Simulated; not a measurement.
# Photoemission of a AlN sheet with a substitutional Mn in every 14 sites, part 2 of 3

Wanted: the XPS lines and the band structure of a AlN sheet with a substitutional Mn in every 14 sites.

DFT, PBE, plane-wave PAW, default files, scalar-relativistic.

So far, gap on the path (eV): step 2 (the plain sheet) 2.91.

In doubt: the core-hole state may not be the lowest (step 5), which bears on core levels.

### 4. Bands, DOS and potential

The main run: bands along the zone's path, the projected DOS and the planar potential. The cell holds 7 small cells, so the bands are unfolded.

The input, input.yaml:

```yaml
crystal:
  lattice:
    - [7.815, 2.7071954122, 0.0]
    - [-6.252, 5.4143908245, 0.0]
    - [0.0, 0.0, 14.6085549507]
  atoms:
    - { symbol: Mn, position: [0.8095449293, 0.7626741144, 0.6066611968], spin: 4.0 }
    - { symbol: Al, position: [0.1894912138, 0.2381001398, 0.4670688904] }
    - { symbol: Al, position: [0.4762114713, 0.0960018054, 0.4638700324] }
    - { symbol: "N", position: [0.0957102323, 0.6202555936, 0.4680556531] }
    - { symbol: "N", position: [0.5238106635, 0.9053336462, 0.4676607006] }
    - { symbol: Al, position: [0.6132936877, 0.5172772657, 0.4936114914], spin: 0.3 }
    - { symbol: Al, position: [0.9050139835, 0.3827185183, 0.4671227539] }
    - { symbol: "N", position: [0.951956942, 0.1912643719, 0.4680408841] }
    - { symbol: Al, position: [0.7603597244, 0.9588797572, 0.4936126094], spin: 0.3 }
    - { symbol: "N", position: [0.3809440178, 0.4764962343, 0.4679738292] }
    - { symbol: Al, position: [0.3341024276, 0.6671908901, 0.4670875832] }
    - { symbol: "N", position: [0.2379404925, 0.0484019826, 0.4676341632] }
    - { symbol: "N", position: [0.6668686824, 0.3342755608, 0.4677007974] }
    - { symbol: Al, position: [0.054938242, 0.8118662447, 0.4936125479], spin: 0.3 }
magnetization:
  spin_polarized: true
kpoints:
  mp_grid: { grid: [6, 6, 1] }
scf:
  occupations: { method: fermi_dirac, width: 0.03 }
  n_extra_bands: 19
hamiltonian:
  xc: pbe
  pseudopotentials: { kind: paw }
output:
  forces: true
  write_potential: true
  volumetric_format: []
  efg: { contact_densities: true }
  dos:
    projected: true
    de: 0.05
    e_range: [-30, 12]
    method: { smearing: { sigma: 0.15, scheme: gaussian } }
  eigenstates:
    kpoints:
      - [0.33333333, 0.33333333, 0.0]
      - [0.25, 0.3125, 0.0]
      - [0.16666667, 0.29166667, 0.0]
      - [0.08333333, 0.27083333, 0.0]
      - [0.0, 0.25, 0.0]
      - [-0.08333333, 0.22916667, 0.0]
      # [... 30 more points ...]
      - [0.375, 0.125, 0.0]
      - [0.35416667, 0.22916667, 0.0]
    e_range: [-10.0, 5.0]
    unfold: { supercell_matrix: [[3, 1, 0], [-1, 2, 0], [0, 0, 1]] }
efield:
  axis: 3
  dipole_correction: true
```

Run with:

```bash
$ dft run input.yaml --threads 8 --pin off --max-ram 12288MiB --backend cpu --events-out ev --progress --plain --runs-dir out
```

The job ended after 3.2 min (8 threads of Arm Neoverse N1, shared host; peak memory 3.7 GiB; 25 min of CPU time).

This step gave:

| Quantity | Value |
| --- | --- |
| free energy | -9970.9564 eV |
| energy at zero smearing | -9970.9563 eV |
| Fermi energy | -1.070 eV |
| gap by band count | 0.4069 eV |
| magnetization | 2.000 μB |
| zero of energy | Fermi level |
| share of occupied states in no projected shell | 0.0096 of the occupied states in the window |
| DOS at the Fermi level | 0.5064 states/eV/cell |
| work function, upper face | 3.047 eV |
| work function, lower face | 3.745 eV |

A(k,E), total, spin up over k along the path and E. Zero: Fermi level.

Values in eV⁻¹, 12 rows by 16 columns, each cell a mean:
```
0.69 0.83 0.90 1.07 1.16 1.09 0.78 0.84 1.18 1.21 1.00 1.01 0.86 0.87 0.76 0.68
0.18 0.16 0.20 0.53 0.97 0.93 1.03 0.98 1.00 0.76 0.38 0.33 0.44 0.35 0.26 0.18
0.02 0.06 0.08 0.05 0.05 0.36 0.59 0.54 0.17 0.04 0.06 0.05 0.03 0.03 0.02 0.02
0.21 0.23 0.33 0.38 0.47 0.48 0.47 0.50 0.45 0.44 0.35 0.26 0.29 0.22 0.23 0.22
0.03 0.03 0.02 0.03 0.03 0.04 0.04 0.04 0.03 0.03 0.02 0.03 0.03 0.03 0.03 0.03
1.12 1.00 1.01 0.64 0.66 0.79 0.95 0.95 0.73 0.66 0.68 1.02 1.06 1.05 1.02 1.14
0.20 0.23 0.65 1.25 1.35 1.11 1.01 1.04 1.22 1.27 1.10 0.82 0.67 0.61 0.21 0.20
0.19 0.57 0.41 0.31 0.60 0.70 0.57 0.62 0.57 0.47 0.22 0.11 0.15 0.24 0.58 0.27
1.06 0.70 0.61 0.41 0.16 0.08 0.07 0.08 0.17 0.32 0.46 0.36 0.13 0.16 0.54 1.10
0.12 0.15 0.17 0.10 0.06 0.07 0.07 0.07 0.05 0.06 0.21 0.41 0.58 0.63 0.29 0.13
0.01 0.01 0.01 0.00 0.00 0.00 0.00 0.00 0.00 0.00 0.01 0.01 0.01 0.01 0.01 0.01
0.00 0.00 0.00 0.00 0.00 0.00 0.00 0.00 0.00 0.00 0.00 0.00 0.00 0.00 0.00 0.00
```
Columns: k along the path (Å⁻¹) from 0 to 3.17; rows upwards: E (eV) from -9.7 to 4.7.

A(k,E), total, spin dn over k along the path and E. Zero: Fermi level.

Ten even steps from '0' (0.00 eV⁻¹) to '9' (2.01 eV⁻¹), each cell a mean:
```
221233563222112225633333321122
345667767986657886666666655543
111001256546555465332223221111
000000012433333331000000000000
000000000024543000000000000000
333445444456666555444333333333
000000000000000000000000000000
000111111122222211110000000000
112111221222222222222222222111
000000000000000000000000000000
554431001111111110012455554455
001124644675656654554221110000
000024577643234577545434441000
001441112356666423100000003100
255111132100000001210000001331
942233200000000011122000000349
134210000000000000112332455421
000111000000000000001235310000
000000000000000000000000000000
000000000000000000000000000000
000000000000000000000000000000
000000000000000000000000000000
```
Columns: k along the path (Å⁻¹) from 0 to 3.17; rows upwards: E (eV) from -9.7 to 4.7.

Peaks of A(k,E) at the labelled points: for each region the eleven nearest the zero at most, each over 6 % of that point's highest, less those above the energy where the solved bands run out; weight and spread sum the levels within three half widths or 0.3 eV, so near peaks share levels. Peaks of the spectral function:

```tsv
point	weight on	E (eV)	A (1/eV)	weight near the peak	rms spread of levels (eV)
K	total	-3.2	0.663	0.205	0.179
K	total	-2.56	0.907	0.191	0.111
K	total	-2.26	0.873	0.419	0.177
K	total	-1.9	8.503	1.992	0.108
K	total	-1.68	2.736	1.741	0.094
K	total	-0.68	1.672	0.261	0.003
K	total	-0.22	0.699	0.102	0
K	total	0.32	0.562	0.079	0
K	total	0.82	2.271	0.486	0.037
K	total	1.18	1.424	0.281	0.034
K	total	3.06	0.879	0.19	0.047
Γ	total	-2.4	4.319	0.843	0.061
Γ	total	-2.02	2.095	0.825	0.08
Γ	total	-1.86	3.475	0.825	0.08
Γ	total	-0.56	2.352	0.684	0.082
Γ	total	-0.4	2.477	0.684	0.082
Γ	total	0.18	2.387	0.366	0
Γ	total	0.86	1.858	0.76	0.122
Γ	total	1.04	1.673	0.76	0.122
Γ	total	1.12	2.482	0.906	0.184
Γ	total	1.42	1.355	1.879	0.215
Γ	total	1.68	7.657	1.537	0.081
M	total	-2.04	5.542	1.718	0.131
M	total	-1.82	3.429	1.525	0.121
M	total	-0.78	1.202	0.307	0.096
M	total	-0.58	0.951	0.307	0.096
M	total	-0.24	0.641	0.091	0
M	total	0.3	0.649	0.228	0.137
M	total	0.58	0.987	0.531	0.195
M	total	0.82	1.997	0.665	0.154
M	total	0.98	1.234	0.638	0.151
M	total	1.24	0.922	0.452	0.149
M	total	1.36	0.891	0.226	0.061
```

The DOS has structure finer than the step of the table below, so its rows give means over 1 eV, whole bins alone (the curve runs from -17.3 to 4.53 eV). Peaks (eV: height): total -14.2: 14.0, -3.2: 13.5, -2.0: 17.2, 3.8: 22.6; N 2p -6.2: 5.27, -5.3: 4.06, -3.2: 10.2, 3.8: 2.20; Al 3p -14.2: 3.45, -3.2: 2.64, 0.9: 2.04, 3.8: 12.7; Mn 3d -2.0: 8.83, -0.7: 2.65, 0.8: 6.16; Al 3s -15.2: 1.37, -6.5: 1.68, -5.3: 1.13, 4.1: 1.42.

* holds the states left over by the projection beside any projected weight of its own. Table of DOS by E, zero at the Fermi level; means over each step; 7 of 8 lines; values in states/eV/cell:

```tsv
E (eV)	total	N 2p	Al 3p	Mn 3d	Al 3s	Mn 4s	Mn 4p*
-16	0.0502	1.3e-4	0.00339	0	0.0149	1.4e-4	0
-15	5.19	0.0300	0.937	4.5e-4	0.880	0.00399	1.1e-4
-14	6.76	0.0214	1.67	3.8e-4	0.308	7.1e-4	9.4e-5
-13	4.4e-5	0	0	0	0	0	0
-12	0	0	0	0	0	0	0
-11	0	0	0	0	0	0	0
-10	0	0	0	0	0	0	0
-9	0	0	0	0	0	0	0
-8	0	0	0	0	0	0	0
-7	1.43	0.790	0.213	0.00196	0.369	0.0358	0.00816
-6	6.60	4.22	0.800	0.0183	1.35	0.0531	0.0364
-5	4.75	3.13	0.607	0.0349	0.727	0.0419	0.0351
-4	7.60	5.31	1.55	0.0585	0.436	0.0673	0.0738
-3	11.8	8.60	2.33	0.309	0.187	0.203	0.141
-2	10.8	5.32	0.758	4.32	0.0676	0.109	0.169
-1	1.80	0.283	0.335	0.809	0.263	0.0171	0.0556
0	2.30	0.276	0.683	0.399	0.156	0.638	0.126
1	6.82	0.427	1.32	3.13	0.708	0.164	0.816
2	1.63	0.0732	0.490	0.0948	0.161	0.0571	0.612
3	6.77	0.490	2.44	0.226	0.632	0.157	2.42
4	15.2	1.30	7.25	0.245	1.12	0.114	4.72
```

Sums over each group's atoms; a table of it gives point samples, which can step over narrow peaks. DOS of the group against E, zero at the Fermi level; 7 of 8 lines; values in states/eV:

```tsv
E (eV)	next shell: N 2p	centre: Mn 3d	centre: Al 3p	far: Al 3p	centre: Al 3s	far: Al 3s	centre: Mn 4s
-16	0	0	0	0	3.5e-6	8.6e-6	0
-15	0.0319	4.8e-4	0.402	0.474	0.240	0.702	0.00276
-14	0.0193	3.0e-4	0.729	1.66	0.134	0.128	4.5e-4
-13	0	0	0	0	0	0	0
-12	0	0	0	0	0	0	0
-11	0	0	0	0	0	0	0
-10	0	0	0	0	0	0	0
-9	0	0	0	0	0	0	0
-8	0	0	0	0	0	0	0
-7	0.0925	2.2e-4	0.0199	0.0132	0.0393	0.0115	0.00608
-6	4.69	0.0176	0.371	0.463	0.500	0.899	0.0344
-5	2.98	0.0340	0.266	0.301	0.394	0.276	0.0357
-4	5.75	0.0582	0.745	0.979	0.275	0.292	0.118
-3	9.36	0.174	1.17	1.16	0.0859	0.0511	0.132
-2	6.88	8.01	0.325	0.374	0.0784	0.0171	0.0555
-1	0.0662	0.207	0.0799	0.0163	0.0734	0.00672	5.3e-4
0	0.0998	0.112	0.259	0.00922	0.0367	0.00749	0.288
1	0.650	3.96	1.55	0.294	0.874	0.117	0.129
2	0.0487	0.0394	0.317	0.0783	0.0295	0.150	0.0399
3	0.469	0.224	1.56	0.814	0.124	0.733	0.190
4	1.55	0.227	2.46	6.87	0.523	0.852	0.0703
```

Simulated valence spectra by photon energy, shown to 13 eV, since a deeper line would dwarf them at some energies; the 100 % can be that line's tail at the edge; this run's widths, added to any smearing of the DOS itself: Gaussian 0.35 eV, Lorentzian 0.05 eV plus 0.05 an eV of depth. Intensity against binding energy, zero at the Fermi level; values in % of the maximum within 13 eV:

```tsv
binding energy (eV)	21.2 eV	100 eV	150 eV	1486.7 eV	5414.7 eV
-1.0	0.674	0.456	0.441	0.750	1.25
-0.5	0.953	0.734	0.718	1.19	2.07
0.0	3.66	4.73	4.82	10.2	27.3
0.5	14.5	25.7	26.5	42.4	72.0
1.0	7.11	10.4	10.6	15.4	20.4
1.5	21.5	26.7	26.9	28.3	22.3
2.0	90.0	98.6	98.3	98.1	59.5
2.5	86.8	42.5	38.9	43.9	52.6
3.0	98.3	29.6	24.4	28.9	42.9
3.5	89.3	25.3	20.5	29.2	50.1
4.0	60.1	17.3	14.2	26.8	54.9
4.5	36.1	10.6	8.80	20.9	46.8
5.0	36.9	11.1	9.36	28.1	67.9
5.5	38.5	11.4	9.65	32.1	81.5
6.0	44.6	12.8	10.7	36.8	96.0
6.5	33.9	9.84	8.27	31.8	86.8
7.0	9.65	2.93	2.51	10.0	27.3
7.5	3.01	1.01	0.887	3.40	8.57
8.0	1.62	0.613	0.560	2.23	5.29
8.5	1.06	0.464	0.441	1.90	4.32
9.0	0.764	0.398	0.394	1.86	4.10
9.5	0.584	0.374	0.385	1.99	4.29
10.0	0.463	0.379	0.405	2.26	4.82
10.5	0.378	0.413	0.455	2.71	5.74
11.0	0.316	0.482	0.546	3.43	7.21
11.5	-	0.607	0.702	4.60	9.62
12.0	-	0.834	0.982	6.62	13.8
12.5	-	1.29	1.53	10.5	21.9
```

Maxima picked by a test of local sharpness, so broad peaks and shoulders can be missing; peaks within 0.45 eV of a curve's cut are left out. Valence peaks, by row:

```tsv
photon energy (eV)	binding energy (eV)	height (% of the maximum within 13 eV)	main shell	its share (%)
21.2	6.1	45.08	N 2p	97.59
21.2	3.1	100	N 2p	98.29
21.2	2.1	93.06	N 2p	78.53
21.2	0.6	15.95	N 2p	53.53
100	14.3	18.1	N 2s	91.96
100	6.1	12.94	N 2p	80.33
100	1.95	100	Mn 3d	83.93
100	0.6	29.03	Mn 3d	87.9
150	14.3	21.89	N 2s	92.56
150	6.05	10.8	N 2p	71.93
150	1.95	100	Mn 3d	87.65
150	0.6	29.94	Mn 3d	89.01
1487	14.3	154.2	N 2s	92.25
1487	6.15	37.73	Al 3s	68.83
1487	3.7	29.63	Al 3s	31.54
1487	1.95	100	Mn 3d	85.74
1487	0.6	45.8	Mn 3d	56.93
5415	14.35	320.1	N 2s	89.81
5415	6.2	100	Al 3s	82.6
5415	3.85	56.8	Al 3s	55.67
5415	2.6	54.38	Mn 4s	48.74
5415	1.95	60.75	Mn 3d	59.7
5415	0.4	73.86	Mn 4s	56.32
```

From the Fermi level. Planar mean, electrostatic potential against z:

```tsv
z (Å)	planar mean, electrostatic potential (eV)
0.0	3.15
0.5	3.39
1.0	3.63
1.5	3.75
2.0	3.75
2.5	3.75
3.0	3.74
3.5	3.74
4.0	3.73
4.5	3.69
5.0	3.52
5.5	2.82
6.0	-0.00275
6.5	-8.18
7.0	-11.2
7.5	-4.46
8.0	0.0183
8.5	1.02
9.0	1.10
9.5	2.05
10.0	2.76
10.5	2.95
11.0	3.01
11.5	3.03
12.0	3.04
12.5	3.05
13.0	3.05
13.5	3.05
14.0	3.05
```

The intensity has structure finer than the step of the table below, so its rows give means over 1 eV, whole bins alone (the curve runs from -17.3 to 1.43 eV). Peaks (eV: height): Mn L-alpha -2.0: 99.8; Al K-beta -14.4: 56.1, -3.2: 99.9, -0.5: 30.9; Al K-beta, E along x -14.4: 83.2, -3.4: 68.2, -0.6: 22.8; Al K-beta, E along y -14.4: 83.2, -3.4: 68.2, -0.6: 22.8; Al K-beta, E along z -3.1: 168, -0.5: 48.3.

Shapes are the site's partial DOS without matrix elements, which overweights lines from ligand s bands. Intensity against emission energy less the core level's binding energy, zero at the Fermi level; means over each step; 7 of 10 lines; values in % of the unpolarised maximum:

```tsv
emission energy less the core level's binding energy (eV)	Mn L-alpha	Al K-beta	Al K-beta, E along x	Al K-beta, E along y	Al K-beta, E along z	Al L2,3	N K
-16	0.0546	12.0	17.5	17.5	0.920	13.8	0.184
-15	0.0680	38.5	56.7	56.7	1.93	42.4	0.382
-14	0.0778	46.3	68.7	68.7	1.49	24.4	0.379
-13	0.0865	14.4	21.3	21.3	0.744	4.90	0.270
-12	0.103	5.05	7.25	7.25	0.642	1.89	0.311
-11	0.128	2.93	4.03	4.03	0.728	1.24	0.414
-10	0.163	2.37	3.10	3.10	0.919	1.16	0.603
-9	0.216	2.61	3.30	3.30	1.25	1.55	1.00
-8	0.305	4.35	5.59	5.59	1.89	3.51	2.24
-7	0.525	15.8	22.0	22.0	3.53	35.2	14.5
-6	1.08	33.2	46.3	46.3	7.14	90.9	41.8
-5	1.91	36.7	44.8	44.8	20.5	57.5	39.1
-4	4.09	71.2	57.0	57.0	99.7	35.7	63.6
-3	19.0	94.5	61.7	61.7	160	17.4	94.6
-2	79.1	45.9	26.6	26.6	84.4	6.94	61.1
-1	31.4	22.7	16.8	16.8	34.6	18.7	9.47
0	13.7	18.1	12.1	12.1	29.9	8.04	3.95
```

Window up to 4.5 eV. Shell moments, by row:

```tsv
element	shell	occupied states an atom	centre of occupied part (eV)	rms width of occupied part (eV)	centre up to the window's top (eV)	rms width up to the window's top (eV)
Mn	4s	0.7992	-2.486	2.226	-0.3852	2.729
Mn	4p*	0.5675	-2.748	1.601	2.975	1.777
Mn	3d	5.896	-1.8	0.7668	-0.5874	1.724
Al	3s	0.6644	-7.476	4.595	-3.64	6.203
Al	3p	1.363	-6.485	5.051	-1.08	5.94
N	2s	1.431	-13.88	2.45	-11.61	6.19
N	2p	4.648	-3.774	1.528	-3.231	2.381
```

The spectra weight each projected shell by its atomic cross section (Dirac–Hartree–Slater) and angular factor, for unpolarised light with the analyser at 90° from the beam. Broadening, on top of any smearing of the DOS itself: a Gaussian of 0.35 eV and a Lorentzian of 0.05 eV plus 0.05 times the binding energy (full widths), Fermi edge at 20 K. Each atom is damped by exp[−depth/(λ cos θ)], θ = 0° from the normal, λ from the universal curve. Curves are cut 10 eV under the photon energy, above any shell that the free atom's threshold puts out of reach, or at the lower edge of the window: 11.2 eV at 21.2 eV, 17.3 eV at 100 eV, 17.3 eV at 150 eV, 17.3 eV at 1486.7 eV and 17.3 eV at 5414.7 eV. A star in tables and legends marks shells that hold the states left over by the projection (1.0 % of the filled ones), a stand-in for orbitals that the files don't project on. Dipole terms alone, which is rough above 3 keV; no background, satellites or final-state effects.

How the area divides among the shells (%):

```tsv
shell	21.2 eV	100 eV	150 eV	1486.7 eV	5414.7 eV
Mn 4s	0.1	0.2	0.3	2.9	7.4
Mn 3d	6.8	42.0	45.1	16.2	3.6
Al 3s	0.7	2.1	2.7	17.6	29.1
Al 3p	0.4	3.1	3.4	3.4	1.5
N 2s	0.0	16.6	20.7	53.3	56.4
N 2p	92.0	35.9	27.6	6.2	1.7
```

The largest force component on a free atom is 0.007 eV/Å, so the atoms are at rest for these settings too. At the Fermi level the DOS is 0.51 states/eV a cell, a small value.

### 5. Core levels by total-energy differences

XPS shifts tell sites apart. Each chosen atom gets a core hole in a self-consistent pass of its own.

The input, input.yaml:

```yaml
crystal:
  lattice:
    - [7.815, 2.7071954122, 0.0]
    - [-6.252, 5.4143908245, 0.0]
    - [0.0, 0.0, 14.6085549507]
  atoms:
    - { symbol: Mn_h, position: [0.8095449293, 0.7626741144, 0.6066611968], spin: 4.0 }
    - { symbol: Al, position: [0.1894912138, 0.2381001398, 0.4670688904] }
    - { symbol: Al_h, position: [0.4762114713, 0.0960018054, 0.4638700324] }
    - { symbol: "N", position: [0.0957102323, 0.6202555936, 0.4680556531] }
    - { symbol: "N", position: [0.5238106635, 0.9053336462, 0.4676607006] }
    - { symbol: Al_h, position: [0.6132936877, 0.5172772657, 0.4936114914], spin: 0.3 }
    - { symbol: Al, position: [0.9050139835, 0.3827185183, 0.4671227539] }
    - { symbol: "N", position: [0.951956942, 0.1912643719, 0.4680408841] }
    - { symbol: Al, position: [0.7603597244, 0.9588797572, 0.4936126094], spin: 0.3 }
    - { symbol: N_h, position: [0.3809440178, 0.4764962343, 0.4679738292] }
    - { symbol: Al, position: [0.3341024276, 0.6671908901, 0.4670875832] }
    - { symbol: N_h, position: [0.2379404925, 0.0484019826, 0.4676341632] }
    - { symbol: "N", position: [0.6668686824, 0.3342755608, 0.4677007974] }
    - { symbol: Al, position: [0.054938242, 0.8118662447, 0.4936125479], spin: 0.3 }
magnetization:
  spin_polarized: true
kpoints:
  mp_grid: { grid: [6, 6, 1] }
scf:
  occupations: { method: fermi_dirac, width: 0.03 }
  n_extra_bands: 12
hamiltonian:
  xc: pbe
  pseudopotentials: { kind: paw }
output:
  forces: true
  write_potential: true
  volumetric_format: []
  core_levels:
    shells: { Al_h: "2p", Mn_h: "2p", N_h: "1s" }
    counted_from: fermi_level
efield:
  axis: 3
  dipole_correction: true
```

It took 15 min on 8 threads; peak memory 4.1 GiB; 1.9 h of CPU time.

This step gave:

```
gap by band count : 0.4068 eV
```

Levels are total-energy differences with one electron taken from the core. The input sends the electron to the Fermi level, but the cell has a gap, so it lands in the lowest empty state and these are excitation energies. The hole's nearest image is 8.3 Å away.

```tsv
atom	region	shell	level (eV)	shift (eV)	potential at nucleus, shift (V)	j lines (eV)	doubts
Mn1	centre	2p	639.24	-	+0.00	646.03 / 635.85	lower state not reached, negative dielectric reading, stability check not made
Al3	far	2p	73.44	+0.76	-0.16	73.72 / 73.30	stability check not made
Al6	centre	2p	72.68	+0.00	+0.00	72.95 / 72.54	stability check not made
N10	next shell	1s	395.60	-0.02	-0.01	-	stability check not made
N12	next shell	1s	395.61	+0.00	+0.00	-	stability check not made
```

Levels of p, d and f shells are means over their two j lines, weighted by degeneracy; the splitting comes from the atom's own solve. Shifts count from the last listed atom of each element. A higher potential at the nucleus binds core electrons more tightly, so that column is a rough initial-state shift.

The Al 2p lines of the listed atoms alone (other atoms of the cell aren't counted), as Gaussians 0.5 eV wide, no depth weighting. Table of intensity by Al 2p level; read off at these points:

```tsv
Al 2p level (eV)	intensity (%)
71.60	0.00463
71.70	0.0334
71.80	0.193
71.90	0.886
72.00	3.26
72.10	9.69
72.20	23.0
72.30	44.0
72.40	67.8
72.50	85.2
72.58	89.9
72.60	89.7
72.70	83.6
72.80	75.7
72.90	73.4
73.00	78.5
73.10	88.5
73.20	97.6
73.28	99.9
73.30	99.6
73.40	92.1
73.50	79.2
73.60	66.5
73.70	55.2
73.80	43.2
73.90	29.7
74.00	17.1
74.10	8.05
74.20	3.05
74.30	0.934
74.40	0.229
74.50	0.0446
74.60	0.00705
```

The N 1s lines of the listed atoms alone (other atoms of the cell aren't counted), as Gaussians 0.5 eV wide, no depth weighting. Intensity against N 1s level; read off at these points:

```tsv
N 1s level (eV)	intensity (%)
394.60	0.00135
394.70	0.0112
394.80	0.0748
394.90	0.399
395.00	1.71
395.10	5.85
395.20	16.1
395.30	35.3
395.40	62.4
395.50	88.2
395.60	100.0
395.61	100
395.70	90.8
395.80	66.1
395.90	38.6
396.00	18.0
396.10	6.76
396.20	2.03
396.30	0.489
396.40	0.0943
396.50	0.0146
396.60	0.00180
```

The cell carries a net spin moment of 2.00 μB and an absolute one of 4.44 μB.

(Continued in part 3 of 3.)

[Logs are printed without paths, hosts, clocks, repeated set-up lines and the standing remarks that a program may print on its own settings, such as how far it seeks lower states.]

[Hosts, paths, dates, database ids (printed as entryN), source tags and the programs' standing remarks are cut or masked in the printed files.]

[Maps of the electrostatic potential energy from the program leave out the sawtooth potential of an applied field or a dipole correction, so their vacuum need not be flat; work functions include it.]
